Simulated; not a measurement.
# A defect in a wire: InAs wire along [110], 2 atoms a period, H-terminated, Mn in place of one edge or surface As

What does the defect do to the conductance?

Calculated with an electronic-structure code; DFT PBE, plane waves, PAW; relaxation of a wire's period, in the first sound run; inputs show where later runs differ.

## (1) Set-up

The cell holds 6 atoms: 4 H, 1 In and 1 As. Cell: a = 10.270 Å, b = 9.707 Å, c = 4.377 Å, α = 90.0°, β = 90.0°, γ = 90.0°. Vacuum lies along a and b. The structure's axis is c.

## (2) The relaxed wire

Band widths follow the bond lengths, so the wire is relaxed first. The atoms and the third cell vector are free; the box across stays fixed as vacuum. A Fermi-Dirac smearing is set since the result may be a metal. The pressure printed is a third of the stress's trace over the whole box, vacuum included; only the stress along the axis is relaxed.

Input file input.yaml:

```yaml
crystal:
  lattice:
    - [10.27, 0.0, 0.0]
    - [0.0, 9.707, 0.0]
    - [0.0, 0.0, 4.3769909755]
  atoms:
    - { symbol: H, position: [0.331061344, 0.649709264, 0.0] }
    - { symbol: In, position: [0.431127895, 0.499985981, 0.0] }
    - { symbol: As, position: [0.581809492, 0.499985981, 0.5] }
    - { symbol: H, position: [0.668946095, 0.369608964, 0.5] }
    - { symbol: H, position: [0.668946095, 0.630362997, 0.5] }
    - { symbol: H, position: [0.331061344, 0.350262697, 0.0] }
kpoints:
  mp_grid: { grid: [1, 1, 19] }
scf:
  occupations: { method: fermi_dirac, width: 0.05 }
hamiltonian:
  xc: pbe
relax:
  cell: { fix: [a, b, alpha, beta, gamma] }
  max_steps: 60
```

The run is started by

```sh
$ dft run input.yaml --threads 4 --pin off --max-ram 16384MiB --backend cpu --events-out ev --progress --plain --runs-dir out
```

Numbers of over 12 decimals in the logs are rounded to 6 here.

What it wrote:

```text
Engine: dft, aarch64-unknown-linux-gnu
Pseudopotentials: kind: paw
Pseudopotential: H, paw, valence charge 1, recommended cutoff 420 eV (normal), H.paw
Pseudopotential: In, paw, valence charge 13, recommended cutoff 420 eV (normal), In.paw
Pseudopotential: As, paw, valence charge 15, recommended cutoff 420 eV (normal), As.paw
Functional definition: PBE
  parameter kappa = 0.804
  parameter beta = 0.066725
  exchange = pbe_x(kappa = kappa, mu = beta*pi^2/3)
  correlation = pbe_c(beta = beta)
Crystal: 6 atoms, lattice volume = 436.346 Å³
Basis set: ecut = 420 eV, 8549 PW (Γ), exchange–correlation on 144×144×60 points (8 copies of the dense FFT grid, shifted against one another)
Bands: 22, of which v1, the nominal top of the filled ones, is band 16 counted from 1 (15 counted from 0)
Symmetry: 4 space group operations
Space group: Pmm2 (ITA 25), of the structure as read, at distance tolerance 7.6e-5 Å
k-points: 10 of 19
Non-local potential: H, projectors of the file, l = 0: 2, l = 1: 1
Non-local potential: In, projectors of the file, l = 0: 2, l = 1: 2, l = 2: 2, l = 3: 2
Non-local potential: As, projectors of the file, l = 0: 2, l = 1: 2, l = 2: 3, l = 3: 1
PAW form: soft (Blöchl's): semilocal exchange-correlation on the pseudo side does not see the compensation charge
PAW one-centre angular grid: H, 110 points (default); XC on 64 Gauss nodes
PAW one-centre angular grid: In, 590 points (default); XC on 64 Gauss nodes
PAW one-centre angular grid: As, 590 points (default); XC on 64 Gauss nodes
Initial density: superposition of atomic densities (neutral atoms: chi_scale 0, normalization atom), corrected by the library's trained network
Initial wavefunctions: pseudopotential atomic-orbital guess
Functional: x = pbe(κ = 0.804, μ = 0.219515), c = pbe(β = 0.066725)
SCF iter   1: F=—  HF=-10516.187507 eV  |F-HF|=—  |Δ(HF+E_count)|=         —  Δρ=2.20e-3  dr2=7.73e-2  ethr=1.77e-3  ⟨swp⟩=7.1  Hψ=1286  notcnv=0
preconditioner: auto → Resta (q_TF=auto, 1.765 Å⁻¹)  ε∞=1.4  [insulator: Δε(μ)=3.163 eV  Ē_g=13.120 eV  σ=0.050 eV  W_gap=1.00  n_scr=38 (ndim 8)  ℏωp=8.3 eV  f_vac=0.712  D(μ)=0.00/eV (n_scr^D=0)  ε∞_Penn≈1.4  vacuum switching on, ρ_ref=1.2e-2 e/Å³]
SCF iter   2: F=—  HF=-10516.167517 eV  |F-HF|=—  |Δ(HF+E_count)|=   2.00e-2  Δρ=7.58e-4  dr2=4.68e-3  ethr=2.42e-4  ⟨swp⟩=3.0  Hψ=426  notcnv=0  defer=12
SCF iter   3: F=—  HF=-10516.168031 eV  |F-HF|=—  |Δ(HF+E_count)|=   5.14e-4  Δρ=3.48e-4  dr2=8.54e-4  ethr=1.46e-5  ⟨swp⟩=3.0  Hψ=402  notcnv=0  defer=12
SCF iter   4: F=—  HF=-10516.168773 eV  |F-HF|=—  |Δ(HF+E_count)|=   7.42e-4  Δρ=8.74e-5  dr2=6.59e-5  ethr=2.67e-6  ⟨swp⟩=2.1  Hψ=278  notcnv=0  defer=12
SCF iter   5: F=—  HF=-10516.168890 eV  |F-HF|=—  |Δ(HF+E_count)|=   1.17e-4  Δρ=2.15e-5  dr2=2.39e-6  ethr=2.06e-7  ⟨swp⟩=2.0  Hψ=413  notcnv=0  defer=12
SCF iter   6: F=—  HF=-10516.168893 eV  |F-HF|=—  |Δ(HF+E_count)|=   2.25e-6  Δρ=5.78e-6  dr2=1.19e-7  ethr=7.46e-9  ⟨swp⟩=3.0  Hψ=320  notcnv=0  defer=12
SCF iter   7: F=-10516.168893 eV  HF=-10516.168893 eV  |F-HF|=4.78e-9  |Δ(HF+E_count)|=   1.46e-7  Δρ=1.38e-6  dr2=9.20e-9  ethr=3.13e-10  ⟨swp⟩=4.2  Hψ=692  notcnv=0
SCF 1 converged in 7 iterations: F = -10516.168893 eV  dr2 = 9.20e-9
  greatest PAW one-centre occupation: 0.999 electrons in one spin orbital (limit 2), on the As atom at site 2 (counted from 0), in its partial waves of l = 2
relax step   1: F+E_penalty+E_count = -10516.16889284 eV  Δ(F+E_penalty+E_count) = +0.000e0 eV  max|allowed force component| = 9.286e-1 eV/Å  Δτ_max = 0.0000 Å  P = -0.336 GPa  Ω = 436.346 Å³  fix = [a, b, alpha, beta, gamma]  reactions: a -0.354, b -0.829 GPa  (7 SCF iters, dr2 threshold 1.00e-7 eV, accepted)
Crystal: 6 atoms, lattice volume = 438.153 Å³
Basis set: ecut = 420 eV, 8585 PW (Γ), exchange–correlation on 144×144×60 points (8 copies of the dense FFT grid, shifted against one another)
Initial density: handed on by an earlier stage of this run
Initial wavefunctions: those handed on with the density
iter 1 solved again at ethr=7.86e-4 eV; its pass at ethr=3.10e-3 eV (dr2=2.52e-1 eV) is discarded
SCF iter   1: F=—  HF=-10516.402853 eV  |F-HF|=—  |Δ(HF+E_count)|=         —  Δρ=7.07e-3  dr2=2.53e-1  ethr=7.86e-4  ⟨swp⟩=1.0  Hψ=1426  notcnv=0
preconditioner: auto → Resta (q_TF=auto, 1.764 Å⁻¹)  ε∞=1.4  [insulator: Δε(μ)=3.521 eV  Ē_g=13.126 eV  σ=0.050 eV  W_gap=1.00  n_scr=38 (ndim 8)  ℏωp=8.3 eV  f_vac=0.717  D(μ)=0.00/eV (n_scr^D=0)  ε∞_Penn≈1.4  vacuum switching on, ρ_ref=1.2e-2 e/Å³]
SCF iter   2: F=—  HF=-10516.342011 eV  |F-HF|=—  |Δ(HF+E_count)|=   6.08e-2  Δρ=3.65e-3  dr2=3.08e-2  ethr=7.86e-4  ⟨swp⟩=3.2  Hψ=387  notcnv=0
SCF iter   3: F=—  HF=-10516.339926 eV  |F-HF|=—  |Δ(HF+E_count)|=   2.09e-3  Δρ=1.26e-3  dr2=3.92e-3  ethr=9.63e-5  ⟨swp⟩=3.0  Hψ=500  notcnv=0  defer=18
SCF iter   4: F=—  HF=-10516.340262 eV  |F-HF|=—  |Δ(HF+E_count)|=   3.35e-4  Δρ=1.86e-4  dr2=1.19e-4  ethr=1.23e-5  ⟨swp⟩=2.5  Hψ=307  notcnv=0  defer=18
SCF iter   5: F=—  HF=-10516.340316 eV  |F-HF|=—  |Δ(HF+E_count)|=   5.48e-5  Δρ=4.71e-5  dr2=1.03e-5  ethr=3.71e-7  ⟨swp⟩=2.0  Hψ=362  notcnv=0  defer=18
SCF iter   6: F=-10516.340318 eV  HF=-10516.340318 eV  |F-HF|=8.99e-9  |Δ(HF+E_count)|=   1.41e-6  Δρ=8.93e-6  dr2=3.98e-7  ethr=1.87e-9  ⟨swp⟩=3.2  Hψ=864  notcnv=0
SCF 2 converged in 6 iterations: F = -10516.340318 eV  dr2 = 3.98e-7
relax step   2: F+E_penalty+E_count = -10516.34031775 eV  Δ(F+E_penalty+E_count) = -1.714e-1 eV  max|allowed force component| = 8.496e-1 eV/Å  Δτ_max = 0.1951 Å  P = -0.129 GPa  Ω = 438.153 Å³  energy of the carried Pulay correction = -2.344e-4 eV  fix = [a, b, alpha, beta, gamma]  reactions: a -0.394, b -0.304 GPa  (6 SCF iters, dr2 threshold 6.00e-7 eV, accepted)
Crystal: 6 atoms, lattice volume = 442.709 Å³
Basis set: ecut = 420 eV, 8649 PW (Γ), exchange–correlation on 144×144×60 points (8 copies of the dense FFT grid, shifted against one another)
iter 1 solved again at ethr=6.94e-5 eV; its pass at ethr=3.10e-3 eV (dr2=2.22e-2 eV) is discarded
SCF iter   1: F=—  HF=-10516.385740 eV  |F-HF|=—  |Δ(HF+E_count)|=         —  Δρ=2.44e-3  dr2=2.26e-2  ethr=6.94e-5  ⟨swp⟩=1.1  Hψ=1315  notcnv=0
preconditioner: auto → Resta (q_TF=auto, 1.761 Å⁻¹)  ε∞=1.4  [insulator: Δε(μ)=3.387 eV  Ē_g=13.303 eV  σ=0.050 eV  W_gap=1.00  n_scr=38 (ndim 8)  ℏωp=8.3 eV  f_vac=0.722  D(μ)=0.00/eV (n_scr^D=0)  ε∞_Penn≈1.4  vacuum switching on, ρ_ref=1.3e-2 e/Å³]
SCF iter   2: F=—  HF=-10516.381297 eV  |F-HF|=—  |Δ(HF+E_count)|=   4.44e-3  Δρ=1.21e-3  dr2=3.25e-3  ethr=6.94e-5  ⟨swp⟩=2.1  Hψ=318  notcnv=0
SCF iter   3: F=—  HF=-10516.381195 eV  |F-HF|=—  |Δ(HF+E_count)|=   1.02e-4  Δρ=3.37e-4  dr2=3.87e-4  ethr=1.02e-5  ⟨swp⟩=3.0  Hψ=346  notcnv=0
SCF iter   4: F=—  HF=-10516.381208 eV  |F-HF|=—  |Δ(HF+E_count)|=   1.33e-5  Δρ=4.62e-5  dr2=9.74e-6  ethr=1.21e-6  ⟨swp⟩=2.0  Hψ=269  notcnv=0
SCF iter   5: F=—  HF=-10516.381212 eV  |F-HF|=—  |Δ(HF+E_count)|=   3.04e-6  Δρ=1.44e-5  dr2=1.36e-6  ethr=3.04e-8  ⟨swp⟩=2.0  Hψ=380  notcnv=0
SCF iter   6: F=-10516.381211 eV  HF=-10516.381211 eV  |F-HF|=4.24e-9  |Δ(HF+E_count)|=   3.18e-7  Δρ=2.57e-6  dr2=2.34e-8  ethr=1.87e-9  ⟨swp⟩=5.1  Hψ=763  notcnv=0
SCF 3 converged in 6 iterations: F = -10516.381211 eV  dr2 = 2.34e-8
relax step   3: F+E_penalty+E_count = -10516.38121121 eV  Δ(F+E_penalty+E_count) = -4.089e-2 eV  max|allowed force component| = 1.232e-1 eV/Å  Δτ_max = 0.0685 Å  P = +0.158 GPa  Ω = 442.709 Å³  energy of the carried Pulay correction = -8.212e-4 eV  fix = [a, b, alpha, beta, gamma]  reactions: a +0.084, b +0.175 GPa  (6 SCF iters, dr2 threshold 6.00e-7 eV, accepted)
[...]
relax step   4: F+E_penalty+E_count = -10516.38506958 eV  Δ(F+E_penalty+E_count) = -3.858e-3 eV  max|allowed force component| = 9.962e-2 eV/Å  Δτ_max = 0.0136 Å  P = +0.031 GPa  Ω = 445.444 Å³  energy of the carried Pulay correction = -1.171e-3 eV  fix = [a, b, alpha, beta, gamma]  reactions: a -0.025, b +0.043 GPa  (5 SCF iters, dr2 threshold 6.00e-7 eV, accepted)
[...]
relax step   5: F+E_penalty+E_count = -10516.38680610 eV  Δ(F+E_penalty+E_count) = -1.737e-3 eV  max|allowed force component| = 2.947e-2 eV/Å  Δτ_max = 0.0175 Å  P = +0.003 GPa  Ω = 448.859 Å³  energy of the carried Pulay correction = -1.604e-3 eV  fix = [a, b, alpha, beta, gamma]  reactions: a -0.012, b -0.026 GPa  (5 SCF iters, dr2 threshold 6.00e-7 eV, accepted)
[...]
relax step   6: F+E_penalty+E_count = -10516.38706915 eV  Δ(F+E_penalty+E_count) = -2.631e-4 eV  max|allowed force component| = 1.277e-2 eV/Å  Δτ_max = 0.0066 Å  P = -0.002 GPa  Ω = 451.299 Å³  energy of the carried Pulay correction = -1.911e-3 eV  fix = [a, b, alpha, beta, gamma]  reactions: a -0.009, b -0.006 GPa  (5 SCF iters, dr2 threshold 5.43e-8 eV, accepted)
[...]
relax step   7: F+E_penalty+E_count = -10516.38705218 eV  Δ(F+E_penalty+E_count) = +1.697e-5 eV  max|allowed force component| = 1.987e-4 eV/Å  Δτ_max = 0.0013 Å  P = +0.001 GPa  Ω = 451.672 Å³  energy of the carried Pulay correction = -1.958e-3 eV  fix = [a, b, alpha, beta, gamma]  reactions: a -0.008, b +0.009 GPa  (4 SCF iters, dr2 threshold 1.02e-8 eV, accepted)
Basis set: ecut = 420 eV, 8845 PW (Γ), exchange–correlation on 144×144×64 points (8 copies of the dense FFT grid, shifted against one another)
Initial wavefunctions: pseudopotential atomic-orbital guess (no wavefunctions were taken with the density)
iter 1 solved again at ethr=5.61e-8 eV; its pass at ethr=3.10e-3 eV (dr2=1.79e-5 eV) is discarded
SCF iter   1: F=—  HF=-10516.387507 eV  |F-HF|=—  |Δ(HF+E_count)|=         —  Δρ=8.24e-5  dr2=1.85e-6  ethr=5.61e-8  ⟨swp⟩=3.4  Hψ=1838  notcnv=0
SCF iter   2: F=—  HF=-10516.388887 eV  |F-HF|=—  |Δ(HF+E_count)|=   1.38e-3  Δρ=4.13e-5  dr2=4.34e-7  ethr=5.78e-9  ⟨swp⟩=3.0  Hψ=431  notcnv=0
SCF iter   3: F=—  HF=-10516.389537 eV  |F-HF|=—  |Δ(HF+E_count)|=   6.50e-4  Δρ=6.00e-6  dr2=4.20e-8  ethr=1.36e-9  ⟨swp⟩=2.9  Hψ=326  notcnv=0
SCF iter   4: F=—  HF=-10516.389553 eV  |F-HF|=—  |Δ(HF+E_count)|=   1.65e-5  Δρ=1.09e-6  dr2=3.34e-9  ethr=1.31e-10  ⟨swp⟩=2.3  Hψ=383  notcnv=0
SCF iter   5: F=—  HF=-10516.389554 eV  |F-HF|=—  |Δ(HF+E_count)|=   6.75e-7  Δρ=2.60e-7  dr2=3.04e-10  ethr=1.04e-11  ⟨swp⟩=2.1  Hψ=281  notcnv=0
SCF iter   6: F=-10516.389554 eV  HF=-10516.389554 eV  |F-HF|=4.12e-9  |Δ(HF+E_count)|=   5.91e-9  Δρ=7.31e-8  dr2=1.76e-11  ethr=1.00e-12  ⟨swp⟩=5.0  Hψ=740  notcnv=0
SCF 8 converged in 6 iterations: F = -10516.389554 eV  dr2 = 1.76e-11
relax step   8: F+E_penalty+E_count = -10516.38955385 eV  Δ(F+E_penalty+E_count) = -2.502e-3 eV  max|allowed force component| = 1.063e-3 eV/Å  Δτ_max = 0.0000 Å  P = +0.005 GPa  Ω = 451.672 Å³  fix = [a, b, alpha, beta, gamma]  reactions: a -0.007, b +0.009 GPa  stress off target by 1.08e-2 GPa on what of the cell is left free  SCF on the basis re-selected at this cell (its energy is not comparable with the rows above)  (6 SCF iters)
basis re-selected at this cell: Δ(F+E_penalty+E_count) = -2.502e-3 eV, ΔP = +0.004 GPa vs the last step (what re-selecting the basis moved, of the pressure what is left beyond the Pulay correction that the steps carried, after the strain that the cell walked since its last selection, with what the two solves' SCF thresholds leave and, on support functions, any second-order correction that the steps lacked; it is no measure of the basis error at this ecutwfc). The dense FFT grid was sized anew with the basis: this SCF ran on 72×72×32 points, the steps before it on 72×72×30, so part of this shift can come from that change (see relax.cell in the input reference). [rest of the remark cut]
SCF converged after 6 iterations
Free energy (F): -10516.389554 eV
Harris-Foulkes:  -10516.389554 eV  (|F-HF|=4.12e-9)
Internal energy: -10516.389554 eV  (E = F + TS)
E sigma→0 (E₀):  -10516.389554 eV
Fermi energy:    -2.625224 eV
--- Per-component energies (eV) ---
  E_band       = -648.772148
  E_kinetic    = 396.689414
  E_local      = -8171.008519  (includes V_loc(G=0)·N_el)
  E_nonlocal   = -297.136501
  E_hartree    = 3859.865805
  E_xc         = -327.752256
  E_vxc        = -221.261129  (∫ρ·V_xc dr)
  E_paw        = -5993.278566  (= ΣΔE_a)
  E_vpaw       = -75.782369  (= ΣTr[D̂ρ^β])
  E_aug_tail   = -0.004566  (compensation charges beyond the density's cutoff)
  E_ewald      = 16.235635
  E_smearing   = -0.000000  (= −TS)
  E_closure    = -0.000000  (closes the sum)
  Σ components = -10516.389554   (vs F -10516.389554, Δ=0.00e0)
--- Forces (eV/Å), atoms counted from 1 ---
  atom   1  H      0.00026950    -0.00046333    -0.00000000
  atom   2  In    -0.00038093     0.00000000     0.00000000
  atom   3  As     0.00106295     0.00000000    -0.00000000
  atom   4  H     -0.00061003     0.00065828     0.00000000
  atom   5  H     -0.00061003    -0.00065828     0.00000000
  atom   6  H      0.00026950     0.00046333    -0.00000000
  max |Σ_I F_I| component: 9.80e-7 eV/Å
--- Stress (GPa, compression-positive) ---
       -0.006597      -0.000000      -0.000000
       -0.000000       0.009287      -0.000000
       -0.000000      -0.000000       0.010826
  P = ⅓ Tr σ = 0.0045 GPa (0.045 kbar)
--- Relaxed structure (7 steps of the walk, 7 accepted, 1 SCFs on fresh bases) ---
  F+E_penalty+E_count = -10516.38955385 eV   max|allowed force component| = 1.063e-3 eV/Å   (the final SCF, on the basis selected at the relaxed cell)
  cell:  # Å, volume = 451.6716 Å³
    - [10.27, 0.0, 0.0]
    - [0.0, 9.707, 0.0]
    - [0.0, 0.0, 4.530720]
  atoms:
    - { symbol: H, position: [0.347769, 0.660773, 0.0] }
    - { symbol: In, position: [0.420752, 0.499986, 0.0] }
    - { symbol: As, position: [0.566916, 0.499986, 0.500000] }
    - { symbol: H, position: [0.664874, 0.382971, 0.500000] }
    - { symbol: H, position: [0.664874, 0.617001, 0.500000] }
    - { symbol: H, position: [0.347769, 0.339199, 0.0] }
```

Elapsed: 14 s, on 4 threads of Arm Neoverse V2, shared host; peak memory 0.69 GiB; 52 s of CPU time.

Relaxation path:

```tsv
step	energy less that of the first step (eV)	largest force component (eV/Å)	pressure (GPa)	volume (Å³)
1	0.0000	0.9286	-0.34	436.35
2	-0.1714	0.8496	-0.13	438.15
3	-0.2123	0.1232	0.16	442.71
4	-0.2162	0.0996	0.03	445.44
5	-0.2179	0.0295	0.00	448.86
6	-0.2182	0.0128	0.00	451.30
7	-0.2182	0.0002	0.00	451.67
8*	-0.2207	0.0011	0.00	451.67
```

Relaxation steps marked * repeat the geometry before them on a plane-wave basis chosen anew for their cell, so energy and pressure can jump there.

The run keeps the 4 symmetry operations that it works with, so distortions that break them were not tested.

```tsv
cell as run	before	after	change
c (Å)	4.377	4.531	+3.5 %
```

The atoms that moved most (Å, along periodic axes as changes of fractional coordinates times the final cell, across vacuum about the mean position):

```tsv
atom	dx	dy	dz	length
H1	0.172	0.107	0.000	0.202
H6	0.172	-0.107	0.000	0.202
As3	-0.153	0.000	0.000	0.153
H4	-0.042	0.130	0.000	0.136
H5	-0.042	-0.130	0.000	0.136
In2	-0.107	0.000	0.000	0.107
```

The relaxed structure:

```cif
data_structure
_symmetry_space_group_name_H-M 'P 1'
_symmetry_Int_Tables_number 1
_cell_length_a 10.2700
_cell_length_b 9.7070
_cell_length_c 4.5307
_cell_angle_alpha 90.000
_cell_angle_beta 90.000
_cell_angle_gamma 90.000
_cell_volume 451.67
loop_
_atom_site_label
_atom_site_type_symbol
_atom_site_fract_x
_atom_site_fract_y
_atom_site_fract_z
_atom_site_occupancy
H1 H 0.34777 0.66077 0.00000 1
In2 In 0.42075 0.49999 0.00000 1
As3 As 0.56692 0.49999 0.50000 1
H4 H 0.66487 0.38297 0.50000 1
H5 H 0.66487 0.61700 0.50000 1
H6 H 0.34777 0.33920 0.00000 1
```

This step gave:

* cell length along the wire: 4.531 Å

The cell's length comes to 4.531 Å with spin left out.

(Part 1 of 4 ends here.)

[Logs are printed without paths, hosts, clocks, repeated set-up lines and the standing remarks that a program may print on its own settings, such as how far it seeks lower states.]

[Hosts, paths, dates, database ids (printed as entryN), source tags and the programs' standing remarks are cut or masked in the printed files.]
